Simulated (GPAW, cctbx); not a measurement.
# AlN under hydrostatic strain (PBE): the 111 structure factor

Question: how do the X-ray and electron structure factors of 111 follow the lattice constant, and does the bonding part keep its size?

AlN (F-43m, 8 atoms in the cube) is run at 7 fixed lattice constants; settings at the smallest: PBE, 600 eV, 9×9×9 k-points, Fermi–Dirac width 0.02 eV. All densities: GPAW, PBE, all-electron density rebuilt from PAW, static atoms, no spin–orbit coupling; “free” means superposed spherical PBE atoms. F and V are absolute values.

| a (Å) | d (Å) | F free (e) | F crystal (e) | ΔF (e) | V free (V) | V crystal (V) | Δρ at the bond midpoint (e/Å³) |
| --- | --- | --- | --- | --- | --- | --- | --- |
| 4.2240 | 2.4387 | 40.50 | 41.45 | +0.95 | 6.747 | 6.370 | +0.18 |
| 4.3472 | 2.5099 | 40.98 | 41.87 | +0.89 | 6.379 | 6.041 | +0.17 |
| 4.4000 | 2.5403 | 41.19 | 42.05 | +0.86 | 6.229 | 5.908 | +0.17 |
| 4.4572 | 2.5734 | 41.41 | 42.24 | +0.83 | 6.072 | 5.768 | +0.16 |
| 4.5144 | 2.6064 | 41.62 | 42.42 | +0.80 | 5.920 | 5.633 | +0.16 |
| 4.5760 | 2.6420 | 41.85 | 42.62 | +0.76 | 5.762 | 5.493 | +0.15 |

**Problem.** Fit |V(111)| of the crystal against a and predict it at a = 4.2900 Å.

Take x = a − 4.4. Least squares by hand for |V| = A + B·x, n = 6: Σx = 0.11880, Σy = 35.2130, Σx² = 0.081099, Σxy = 0.5010. B = (nΣxy − ΣxΣy)/(nΣx² − (Σx)²) = -2.4914, A = (Σy − BΣx)/n = 5.9182. Residuals: +0.013, -0.009, -0.010, -0.008, 0.000, +0.013 V.

At x = -0.1100 the line gives 6.192 V.

A parabola through the same points has an x² coefficient of +0.7654 (r.m.s. residual 0.000, against 0.010 for the line) and gives 6.191 V.

The withheld run gives 6.191 V: the line misses by +0.001 and the parabola by 0.000 V, on a range of 0.877 V across the series. The line's close hit is chance: its residuals are curved and cross zero near this point. Its full row: a (Å) 4.2900, d (Å) 2.4768, F free (e) 40.76, F crystal (e) 41.68, ΔF (e) +0.92, V free (V) 6.546, V crystal (V) 6.191, Δρ at the bond midpoint (e/Å³) +0.18.

|V| falls by 0.110 V, or 1.9 %, for each per cent of expansion. The bonding part ΔF goes from +0.95 e at the smallest cell to +0.76 e at the largest, so it shrinks as the cell expands. In V it is worth -5.6 to -4.7 %.

Wall times in the study that this comes from, which may hold more runs than are used here (AlN), all on 1 thread of Intel Xeon at 2.80GHz (Skylake/Cascade Lake), shared host:

| program | run | level | atoms | k-mesh | cutoff | runs | wall time |
| --- | --- | --- | --- | --- | --- | --- | --- |
| GPAW | SCF and density | PBE | 2 | 9×9×9 | 600 eV | 7 | 16 to 23 s each |
| cctbx | structure factors | – | – | – | – | 7 | 0.53 to 1.7 s each |

Each time is that of one step. Some steps read the files of earlier runs, which need not all be listed here.
